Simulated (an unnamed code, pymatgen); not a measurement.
# Ni5Au: diffraction from a script

Wanted: positions, intensities and indices of the lines of Ni5Au. The structure is made up (other elements in a known structure type) and was relaxed with DFT (PBEsol) in that symmetry; it need not be stable.

Library: pymatgen 2026.9.24; kinematic powder X-ray diffraction, neutral independent atoms without anomalous dispersion, Lorentz-polarisation factor of an unpolarised beam without monochromator. For the neutron runs: kinematic powder neutron diffraction, constant wavelength, bound coherent scattering lengths of natural elements, Lorentz factor 1/(sin² θ cos θ), nuclear scattering alone.

## Run 1: Co Kα1 X-rays, λ = 1.78896 Å

File sample.cif:

```cif
data_sample
_cell_length_a 6.54101
_cell_length_b 6.54101
_cell_length_c 6.54101
_cell_angle_alpha 90.0000
_cell_angle_beta 90.0000
_cell_angle_gamma 90.0000
_space_group_name_H-M_alt 'P 1'
_space_group_IT_number 1
loop_
_space_group_symop_operation_xyz
  'x,y,z'
loop_
_atom_site_label
_atom_site_type_symbol
_atom_site_fract_x
_atom_site_fract_y
_atom_site_fract_z
_atom_site_occupancy
  Au1 Au 0.000000 0.000000 0.000000 1
  Au2 Au 0.000000 0.500000 0.500000 1
  Au3 Au 0.500000 0.000000 0.500000 1
  Au4 Au 0.500000 0.500000 0.000000 1
  Ni1 Ni 0.250000 0.250000 0.750000 1
  Ni2 Ni 0.87541 0.37541 0.87541 1
  Ni3 Ni 0.37541 0.12459 0.12459 1
  Ni4 Ni 0.12459 0.37541 0.12459 1
  Ni5 Ni 0.62459 0.12459 0.87541 1
  Ni6 Ni 0.250000 0.750000 0.250000 1
  Ni7 Ni 0.87541 0.87541 0.37541 1
  Ni8 Ni 0.37541 0.62459 0.62459 1
  Ni9 Ni 0.12459 0.87541 0.62459 1
  Ni10 Ni 0.62459 0.62459 0.37541 1
  Ni11 Ni 0.750000 0.250000 0.250000 1
  Ni12 Ni 0.37541 0.37541 0.37541 1
  Ni13 Ni 0.87541 0.12459 0.62459 1
  Ni14 Ni 0.62459 0.37541 0.62459 1
  Ni15 Ni 0.12459 0.12459 0.37541 1
  Ni16 Ni 0.750000 0.750000 0.750000 1
  Ni17 Ni 0.37541 0.87541 0.87541 1
  Ni18 Ni 0.87541 0.62459 0.12459 1
  Ni19 Ni 0.62459 0.87541 0.12459 1
  Ni20 Ni 0.12459 0.62459 0.87541 1
```

Contents of run.py:

```python
from pymatgen.analysis.diffraction.xrd import XRDCalculator
from pymatgen.io.cif import CifParser

s = CifParser("sample.cif", occupancy_tolerance=1.01).parse_structures(primitive=False)[0]
print(s.composition.formula, "|", len(s), "sites | density %.3f g/cm^3" % s.density)
calc = XRDCalculator(wavelength="CoKa1")
pat = calc.get_pattern(s, two_theta_range=(10, 80))
from math import pi
print("  2theta        Q        d        I  hkl")
for tt, d, i, hkls in zip(pat.x, pat.d_hkls, pat.y, pat.hkls):
    if i >= 0.1:
        print(f"{tt:8.3f} {2 * pi / d:8.4f} {d:8.4f} {i:8.2f}  " + " ".join("(" + " ".join(map(str, h["hkl"])) + ")x%d" % h["multiplicity"] for h in hkls))
```

```console
$ python run.py
```

```text
Ni20 Au4 | 24 sites | density 11.640 g/cm^3
  2theta        Q        d        I  hkl
  27.402   1.6638   3.7765    20.96  (1 1 1)x8
  31.745   1.9212   3.2705    17.26  (2 0 0)x6
  45.509   2.7169   2.3126    52.37  (2 2 0)x12
  53.943   3.1859   1.9722   100.00  (3 1 1)x24
  56.551   3.3276   1.8882    22.48  (2 2 2)x8
  73.179   4.1871   1.5006     5.31  (3 3 1)x24
  75.405   4.2959   1.4626     6.78  (4 2 0)x24
```

Run time: 2.1 s on 4 threads of Intel(R) Xeon(R) Platinum 8488C (Sapphire Rapids), on a shared host, peak memory 0.15 GiB.

7 lines are printed; the strongest is 311 at 53.94° (d = 1.972 Å).

## Run 2: neutrons of λ = 1.494 Å

Contents of run.py:

```python
from pymatgen.analysis.diffraction.neutron import NDCalculator
from pymatgen.core import Structure

s = Structure.from_file("sample.cif")
print(s.composition.formula, "|", len(s), "sites | density %.3f g/cm^3" % s.density)
calc = NDCalculator(wavelength=1.494)
pat = calc.get_pattern(s, two_theta_range=(10, 90))
from math import pi
print("  2theta        Q        d        I  hkl")
for tt, d, i, hkls in zip(pat.x, pat.d_hkls, pat.y, pat.hkls):
    if i >= 1:
        print(f"{tt:8.3f} {2 * pi / d:8.4f} {d:8.4f} {i:8.2f}  " + " ".join("(" + " ".join(map(str, h["hkl"])) + ")x%d" % h["multiplicity"] for h in hkls))
```

```console
$ python run.py
```

```text
Ni20 Au4 | 24 sites | density 11.640 g/cm^3
  2theta        Q        d        I  hkl
  22.817   1.6638   3.7765     6.95  (1 1 1)x8
  37.691   2.7169   2.3126    19.45  (2 2 0)x12
  44.515   3.1859   1.9722   100.00  (3 1 1)x24
  46.608   3.3276   1.8882    47.23  (2 2 2)x8
  54.363   3.8423   1.6353     8.71  (4 0 0)x6
  59.709   4.1871   1.5006     3.63  (3 3 1)x24
  68.039   4.7059   1.3352    14.81  (4 2 2)x24
  72.799   4.9913   1.2588    62.43  (3 3 3)x8 (5 1 1)x24
  80.485   5.4339   1.1563    65.56  (4 4 0)x12
  85.006   5.6829   1.1056     4.75  (5 3 1)x48
```

Time and hardware: 1.2 s on 4 threads of Intel(R) Xeon(R) Platinum 8488C (Sapphire Rapids), on a shared host, peak memory 0.15 GiB.

10 lines are printed; the strongest is 311 at 44.52° (d = 1.972 Å).

## Run 3: Cu Kα (mean) X-rays, λ = 1.54184 Å

File run.py:

```python
from pymatgen.analysis.diffraction.xrd import XRDCalculator
from pymatgen.core import Structure

s = Structure.from_file("sample.cif")
print(s.composition.formula, "|", len(s), "sites | density %.3f g/cm^3" % s.density)
calc = XRDCalculator(wavelength="CuKa", debye_waller_factors={"Au": 0.32, "Ni": 0.47})
pat = calc.get_pattern(s, two_theta_range=(5, 90))
print("2theta      d       I   hkl x multiplicity")
for tt, d, i, hkls in zip(pat.x, pat.d_hkls, pat.y, pat.hkls):
    if i >= 1:
        print("%7.3f %7.4f %7.2f  " % (tt, d, i) + " ".join("(" + " ".join(map(str, h["hkl"])) + ")x%d" % h["multiplicity"] for h in hkls))
```

```console
$ python run.py
```

```text
Ni20 Au4 | 24 sites | density 11.640 g/cm^3
2theta      d       I   hkl x multiplicity
 23.558  3.7765   20.97  (1 1 1)x8
 27.268  3.2705   17.30  (2 0 0)x6
 38.945  2.3126   52.59  (2 2 0)x12
 46.020  1.9722  100.00  (3 1 1)x24
 48.193  1.8882   22.34  (2 2 2)x8
 61.826  1.5006    5.27  (3 3 1)x24
 63.617  1.4626    6.61  (4 2 0)x24
 70.535  1.3352   16.99  (4 2 2)x24
 75.529  1.2588   27.64  (3 3 3)x8 (5 1 1)x24
 83.628  1.1563   18.75  (4 4 0)x12
 88.416  1.1056    4.31  (5 3 1)x48
```

Run time: 1.2 s on 4 threads of Intel(R) Xeon(R) Platinum 8488C (Sapphire Rapids), on a shared host, peak memory 0.18 GiB.

11 lines are printed; the strongest is 311 at 46.02° (d = 1.972 Å).

**Reading.** The cell of run 1 is cubic, F-43m. All indices obey h, k, l all odd or all even, so the lattice is face-centred (F). The space group sets no further condition on zones or rows. Absences alone leave F23, Fm-3, F432, F-43m and Fm-3m; intensities must choose among them.

[Logs are printed without paths, hosts, clocks, repeated set-up lines and the standing remarks that a program may print on its own settings, such as how far it seeks lower states.]

[A formula made up here can match a known compound.]
